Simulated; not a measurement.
# A low-energy model for Tl2OsF6 (started from the K2PtCl6 type) (Fm-3m): bands, U and J

Aim: U, U′ and J for the Os t2g shell of Tl2OsF6 (started from the K2PtCl6 type) (Fm-3m).

Main program and level: unnamed code; non-magnetic PBEsol, then constrained RPA, plane waves, PAW.

The structure was built from a prototype and need not be the compound's stable phase.

## Step 1: The structure

The structure is cubic, space group Fm-3m (No. 225). Conventional cell: a = 8.553 Å, b = 8.553 Å, c = 8.553 Å, α = 90.00°, β = 90.00°, γ = 90.00°. Nearest to Tl lie 12 F at 3.03 Å. Nearest to Os lie 6 F at 1.95 Å. F has 1 Os at 1.95 Å nearest. Farther neighbours and most contacts between anions are not listed.

The structure was relaxed with PBEsol. The structure type comes from a generator and need not be one that this composition takes. The structure was generated from a model, not taken from a measurement. The runs that relaxed it are not among those shown. The program's search for lower electronic states was switched off, so nothing shows that the state found is the lowest. Spin-orbit coupling is left out unless a step names it. The default PAW set here is soft_2. Its files were made with PBE.

## Step 2: PBEsol bands and orbital weights

This step: DFT, PBEsol, plane waves, PAW.

File input.yaml:

```yaml
crystal:
  lattice:
    - [0.0, 4.27669485, 4.27669485]
    - [4.27669485, 0.0, 4.27669485]
    - [4.27669485, 4.27669485, 0.0]
  atoms:
    - { symbol: Tl, position: [0.25, 0.25, 0.25] }
    - { symbol: Tl, position: [0.75, 0.75, 0.75] }
    - { symbol: Os, position: [0.0, 0.0, 0.0] }
    - { symbol: F, position: [0.2275505318, 0.2275505318, 0.7724494682] }
    - { symbol: F, position: [0.7724494682, 0.7724494682, 0.2275505318] }
    - { symbol: F, position: [0.2275505318, 0.7724494682, 0.2275505318] }
    - { symbol: F, position: [0.7724494682, 0.2275505318, 0.7724494682] }
    - { symbol: F, position: [0.7724494682, 0.2275505318, 0.2275505318] }
    - { symbol: F, position: [0.2275505318, 0.7724494682, 0.7724494682] }
kpoints:
  mp_grid: { grid: [8, 8, 8] }
  band_path:
    path:
      - [[0.0, 0.0, 0.0], [0.5, 0.0, 0.5], [0.625, 0.25, 0.625]]
      - [[0.375, 0.375, 0.75], [0.0, 0.0, 0.0], [0.5, 0.5, 0.5], [0.5, 0.25, 0.75], [0.5, 0.0, 0.5]]
    npoints: 10
hamiltonian:
  xc: pbesol
scf:
  occupations: { method: gaussian, width: 0.08 }
  n_extra_bands: 19
  max_iter: 150
  lower_state_search: "off"
output:
  eigenvalues: true
  forces: true
  stress: true
  fatbands: true
  write_density: true
  write_potential: true
  elf: true
  volumetric_format: npy
```

Run with:

```console
dft run input.yaml --threads 4 --pin off --max-ram 14745MiB --backend cpu --events-out ev --progress --plain --runs-dir out
```

Numbers of over 12 decimals in the logs are rounded to 6 here.

What it wrote:

```text
scf.n_extra_bands = 19 over 42 filled bands (N_el = 84.0): the run solves 61 bands
Engine: dft, aarch64-unknown-linux-gnu
Pseudopotentials: kind: paw
Pseudopotential: Tl, paw, valence charge 13, recommended cutoff 420 eV (normal), Tl.paw
Pseudopotential: Os, paw, valence charge 16, recommended cutoff 420 eV (normal), Os.paw
Pseudopotential: F, paw, valence charge 7, recommended cutoff 420 eV (normal), F.paw
Functional definition: PBEsol
  exchange = pbesol_x
  correlation = pbesol_c
Crystal: 9 atoms, lattice volume = 156.443 Å³
Basis set: ecut = 420 eV, 3119 PW (Γ), exchange–correlation on 90×90×90 points (8 copies of the dense FFT grid, shifted against one another)
Bands: 61, of which v1, the nominal top of the filled ones, is band 42 counted from 1 (41 counted from 0)
Symmetry: 48 space group operations
Space group: Fm-3m (ITA 225), of the structure as read, at distance tolerance 5.4e-5 Å
k-points: 29 of 512
Non-local potential: Tl, projectors of the file, l = 0: 2, l = 1: 2, l = 2: 2, l = 3: 1
Non-local potential: Os, projectors of the file, l = 0: 3, l = 1: 2, l = 2: 2, l = 3: 1
Non-local potential: F, projectors of the file, l = 0: 2, l = 1: 2, l = 2: 1
PAW form: soft (Blöchl's): semilocal exchange-correlation on the pseudo side does not see the compensation charge
PAW frozen core: Tl, regenerated for the run's functional, and the local potential with it (the file was generated under x = pbe(κ = 0.804, μ = 0.219515), c = pbe(β = 0.066725))
PAW frozen core: Os, regenerated for the run's functional, and the local potential with it (the file was generated under x = pbe(κ = 0.804, μ = 0.219515), c = pbe(β = 0.066725))
PAW frozen core: F, regenerated for the run's functional, and the local potential with it (the file was generated under x = pbe(κ = 0.804, μ = 0.219515), c = pbe(β = 0.066725))
PAW one-centre angular grid: Tl, 590 points (default); XC on 64 Gauss nodes
PAW one-centre angular grid: Os, 590 points (default); XC on 64 Gauss nodes
PAW one-centre angular grid: F, 110 points (default); XC on 64 Gauss nodes
Initial density: superposition of atomic densities (neutral atoms: chi_scale 0, normalization atom), corrected by the library's trained network
Initial wavefunctions: pseudopotential atomic-orbital guess
Functional: x = pbesol(κ = 0.804, μ = 0.123457), c = pbesol(β = 0.046)
SCF iter   1: F=—  HF=-38643.255480 eV  |F-HF|=—  |Δ(HF+E_count)|=         —  Δρ=1.39e-2  dr2=2.33e-1  ethr=1.77e-3  ⟨swp⟩=5.3  Hψ=6608  notcnv=0  defer=218
preconditioner: auto → LDOS  [metal: Δε(μ)=0.004 eV  Ē_g=17.000 eV  σ=0.080 eV  W_gap=0.03  n_scr=50 (ndim 8)  ℏωp=25.9 eV  f_vac=0.120  D(μ)=28.33/eV (n_scr^D=530)  β→1.0]
SCF iter   2: F=—  HF=-38643.220022 eV  |F-HF|=—  |Δ(HF+E_count)|=   3.55e-2  Δρ=6.65e-3  dr2=8.43e-2  ethr=2.78e-4  ⟨swp⟩=2.9  Hψ=3328  notcnv=0  defer=289
SCF iter   3: F=—  HF=-38643.220306 eV  |F-HF|=—  |Δ(HF+E_count)|=   2.84e-4  Δρ=6.20e-3  dr2=7.81e-2  ethr=1.00e-4  ⟨swp⟩=2.0  Hψ=1914  notcnv=0  defer=289
SCF iter   4: F=—  HF=-38643.216296 eV  |F-HF|=—  |Δ(HF+E_count)|=   4.01e-3  Δρ=4.70e-3  dr2=5.65e-2  ethr=9.29e-5  ⟨swp⟩=1.0  Hψ=1480  notcnv=0  defer=289
SCF iter   5: F=—  HF=-38643.213260 eV  |F-HF|=—  |Δ(HF+E_count)|=   3.04e-3  Δρ=3.62e-3  dr2=3.91e-2  ethr=6.73e-5  ⟨swp⟩=1.0  Hψ=1480  notcnv=0  defer=289
SCF iter   6: F=—  HF=-38643.204872 eV  |F-HF|=—  |Δ(HF+E_count)|=   8.39e-3  Δρ=1.12e-3  dr2=2.71e-3  ethr=4.65e-5  ⟨swp⟩=2.0  Hψ=1835  notcnv=0  defer=289
SCF iter   7: F=—  HF=-38643.204374 eV  |F-HF|=—  |Δ(HF+E_count)|=   4.97e-4  Δρ=1.81e-4  dr2=4.56e-5  ethr=3.22e-6  ⟨swp⟩=2.2  Hψ=2566  notcnv=0  defer=289
SCF iter   8: F=—  HF=-38643.204523 eV  |F-HF|=—  |Δ(HF+E_count)|=   1.49e-4  Δρ=3.18e-5  dr2=1.18e-6  ethr=5.43e-8  ⟨swp⟩=2.0  Hψ=2727  notcnv=0  defer=289
SCF iter   9: F=-38643.204524 eV  HF=-38643.204524 eV  |F-HF|=1.56e-8  |Δ(HF+E_count)|=   8.03e-7  Δρ=6.27e-6  dr2=3.24e-8  ethr=1.19e-10  ⟨swp⟩=13.8  Hψ=13905  notcnv=0
SCF 1 converged in 9 iterations: F = -38643.204524 eV  dr2 = 3.24e-8
  greatest PAW one-centre occupation: 1.000 electrons in one spin orbital (limit 2), on the Os atom at site 2 (counted from 0), in its partial waves of l = 0
NSCF: frozen V_eff on 62 k-points
SCF converged after 9 iterations
Free energy (F): -38643.204524 eV
Harris-Foulkes:  -38643.204524 eV  (|F-HF|=1.56e-8)
Internal energy: -38643.110162 eV  (E = F + TS)
E sigma→0 (E₀):  -38643.157343 eV
Entropy (-TS):   -0.094362 eV (-10.485 meV/atom)
Fermi energy:    6.274670 eV
--- Per-component energies (eV) ---
  E_band       = -642.498945
  E_kinetic    = 2454.652323
  E_local      = -8128.708787  (includes V_loc(G=0)·N_el)
  E_nonlocal   = 1084.420721
  E_hartree    = 3129.399254
  E_xc         = -1189.372938
  E_vxc        = -1168.638126  (∫ρ·V_xc dr)
  E_paw        = -30069.611944  (= ΣΔE_a)
  E_vpaw       = -1143.031833  (= ΣTr[D̂ρ^β])
  E_aug_tail   = 0.012057  (compensation charges beyond the density's cutoff)
  E_ewald      = -5924.479966
  E_core_change = 0.579119  (= ΣΔE_core)
  E_smearing   = -0.094362  (= −TS)
  E_closure    = -0.000000  (closes the sum)
  Σ components = -38643.204524   (vs F -38643.204524, Δ=0.00e0)
--- Forces (eV/Å), atoms counted from 1 ---
  atom   1  Tl    -0.00000000     0.00000000    -0.00000000
  atom   2  Tl    -0.00000000     0.00000000     0.00000000
  atom   3  Os     0.00000000    -0.00000000     0.00000000
  atom   4  F     -0.00000000    -0.00000000     0.00368756
  atom   5  F      0.00000000    -0.00000000    -0.00368756
  atom   6  F     -0.00000000     0.00368756     0.00000000
  atom   7  F      0.00000000    -0.00368756    -0.00000000
  atom   8  F      0.00368756     0.00000000     0.00000000
  atom   9  F     -0.00368756    -0.00000000    -0.00000000
  max |Σ_I F_I| component: 8.67e-18 eV/Å
--- Stress (GPa, compression-positive) ---
        0.032454      -0.000000       0.000000
       -0.000000       0.032454      -0.000000
       -0.000000      -0.000000       0.032454
  P = ⅓ Tr σ = 0.0325 GPa (0.325 kbar)
--- Band table (eV; the first three rows and the last of 29) ---
  k-point 0: bands = [... 38 lower, 2.1220, 2.2335, 6.0770, 6.0770, 6.0770, 10.0497, 10.0497, 10.5520, ... 15 higher]
  k-point 1: bands = [... 38 lower, 2.1091, 2.3440, 6.0980, 6.0995, 6.0995, 10.0176, 10.0176, 10.3797, ... 15 higher]
  k-point 2: bands = [... 38 lower, 2.2863, 2.6880, 6.1535, 6.1535, 6.1541, 9.9276, 9.9276, 10.0060, ... 15 higher]
  k-point 28: bands = [... 38 lower, 3.3009, 3.3009, 6.2836, 6.2836, 6.3292, 8.6072, 8.7031, 10.0446, ... 15 higher]
```

The job ended after 9.2 s (4 threads of Arm Neoverse V2, shared host; peak memory 0.75 GiB).

This step gave:

* pressure: 0.03245 GPa

Electronic bands along the path, in eV, zero at the Fermi level:

```csv
point,band 39,band 40,band 41,band 42,band 43,band 44,band 45,band 46
Γ,-4.15,-4.04,-0.20,-0.20,-0.20,3.77,3.77,4.28
halfway,-3.64,-3.62,-0.12,-0.08,-0.08,3.10,3.69,3.69
X,-3.25,-2.79,-0.03,0.05,0.05,1.75,3.22,3.22
halfway,-3.21,-2.81,-0.03,0.05,0.05,1.84,3.14,3.24
U,-3.13,-2.89,-0.02,0.03,0.04,2.10,3.05,3.31
jump to K,-3.13,-2.89,-0.02,0.03,0.04,2.10,3.05,3.31
halfway,-3.64,-3.50,-0.09,-0.09,-0.09,3.38,3.56,3.68
Γ,-4.15,-4.04,-0.20,-0.20,-0.20,3.77,3.77,4.28
halfway,-3.99,-3.59,-0.12,-0.12,-0.12,3.65,3.65,3.73
L,-3.68,-3.00,-0.05,-0.05,-0.02,3.41,3.51,3.51
halfway,-3.29,-2.98,-0.02,-0.01,0.01,2.79,2.82,3.61
W,-2.97,-2.97,0.01,0.01,0.05,2.33,2.43,3.77
halfway,-3.16,-2.84,-0.02,0.04,0.05,1.93,2.91,3.48
X,-3.25,-2.79,-0.03,0.05,0.05,1.75,3.22,3.22
```

Of the projections kept (Os 5d, F 2p), the largest for each band there; the rest of the weight can lie on other orbitals:

```csv
point,band 39,band 40,band 41,band 42,band 43,band 44,band 45,band 46
Γ,F 2p 1.00,-,Os 5d 0.75,Os 5d 0.75,Os 5d 0.75,Os 5d 0.64,Os 5d 0.64,F 2p 0.13
X,F 2p 0.12,F 2p 0.48,Os 5d 0.69,Os 5d 0.71,Os 5d 0.71,Os 5d 0.09,F 2p 0.10,F 2p 0.10
U,F 2p 0.27,F 2p 0.42,Os 5d 0.69,Os 5d 0.72,Os 5d 0.70,Os 5d 0.09,Os 5d 0.09,Os 5d 0.17
K,F 2p 0.27,F 2p 0.42,Os 5d 0.69,Os 5d 0.72,Os 5d 0.70,Os 5d 0.09,Os 5d 0.09,Os 5d 0.17
Γ,F 2p 1.00,-,Os 5d 0.75,Os 5d 0.75,Os 5d 0.75,Os 5d 0.64,Os 5d 0.64,F 2p 0.13
L,F 2p 0.13,F 2p 0.45,Os 5d 0.73,Os 5d 0.73,Os 5d 0.68,F 2p 0.02,Os 5d 0.55,Os 5d 0.55
```

Valence density in the ac plane of the conventional cell at fractional y = 0.000, with atoms of Os and F within 0.2 Å of it. It is the smooth field of the valence electrons, not physical close to the nuclei.

Ten even steps from '_' (0 e/Å³) to '@' (12 e/Å³), each cell a mean:
```
**==..__--##++..__________________::##++..__::++
--::______....______________________....____..::
________________________________________________
..____________________________________________..
##::__________________....__________________..++
@@--________________..++**::________________..##
--..________________..##@@--__________________::
______________________--==..____________________
________________________..______________________
______________________....______________________
__________..--::____::====--____..--::__________
__________--@@##..__--****==....==@@**..________
__________::##++..__::++**==..__--##++..________
____________....____..::--::______....__________
________________________________________________
______________________....______________________
..__________________..++##::__________________..
**::________________..##@@--________________..++
@@--__________________::--..________________..##
==..__________________________________________--
..______________________________________________
..____________________________________________..
==--____..--::____________________..--::____::==
**==....==@@**..__________________--@@##..__--**
```
Columns run along a (8.6 Å), rows up along c (8.6 Å), edges of the conventional cell, whose origin can differ from the input's. Atoms in or near the plane, at fractional coordinates: Os at (0.00, 0.00), Os at (0.50, 0.50), F at (0.00, 0.23), F at (0.50, 0.73), F at (0.50, 0.27), F at (0.00, 0.77), F at (0.23, 0.00), F at (0.73, 0.50), F at (0.77, 0.00), F at (0.27, 0.50).

Electrostatic potential energy in the ac plane of the conventional cell at fractional y = 0.000, with atoms of Os and F within 0.2 Å of it. With pseudopotentials it is smooth inside the atoms' cores, unlike the true potential.

Values in eV, 13 rows by 16 columns, each cell a mean:
```
-41 -22  -4 -25 -14  10  12  12  12  12  12  -4 -26 -10 -12 -39
-11   3   9  10  11  11  12  12  12  12  12  11  10   9   5  -7
-35  -1  10  10  10  11  11  -4  -9   8  11  10  10  10   7 -28
-21   5  11  10  10  10   7 -31 -37  -3  10  10  10  11  10 -14
 11  12  11  11  10  10   7  -7 -12   5   9  10  11  11  12  12
 12  12  12   2 -14  -2  -7 -32 -36 -15   1 -13  -5  11  12  12
 12  12  11 -15 -39 -22 -19 -43 -43 -30 -13 -38 -28   9  12  12
 12  12  12   8  -3   4  -2 -23 -28  -8   5  -2   4  11  12  12
  9  11  11  11  10  10   8 -12 -19   4  10  10  11  11  11  10
-31   1  11  10  10  10   7 -30 -36  -2  11  10  10  11   8 -24
-28   2  10  10  10  11  11   5   1  11  11  11  10  10   8 -21
-17  -2   7   7   9  11  12  12  12  12  12  10   6   8   2 -13
-43 -27  -9 -34 -23   9  12  12  12  12  11 -11 -35 -17 -17 -42
```
Columns run along a (8.6 Å; values clipped at the 3rd and 97th percentile), rows up along c (8.6 Å), edges of the conventional cell, whose origin can differ from the input's. Atoms in or near the plane, at fractional coordinates: Os at (0.00, 0.00), Os at (0.50, 0.50), F at (0.00, 0.23), F at (0.50, 0.73), F at (0.50, 0.27), F at (0.00, 0.77), F at (0.23, 0.00), F at (0.73, 0.50), F at (0.77, 0.00), F at (0.27, 0.50).

(Part 1 of 2 ends here.)

[Paths, hosts, dates, memory and timing lines, banners, echoed tables and standing remarks are left out of the program output.]

[Logs are printed without paths, hosts, clocks, repeated set-up lines and the standing remarks that a program may print on its own settings, such as how far it seeks lower states.]

[Runs of the session that timed out or met a known fault of the program may be left out.]

[Hosts, paths, dates, database ids (printed as entryN), source tags and the programs' standing remarks are cut or masked in the printed files.]
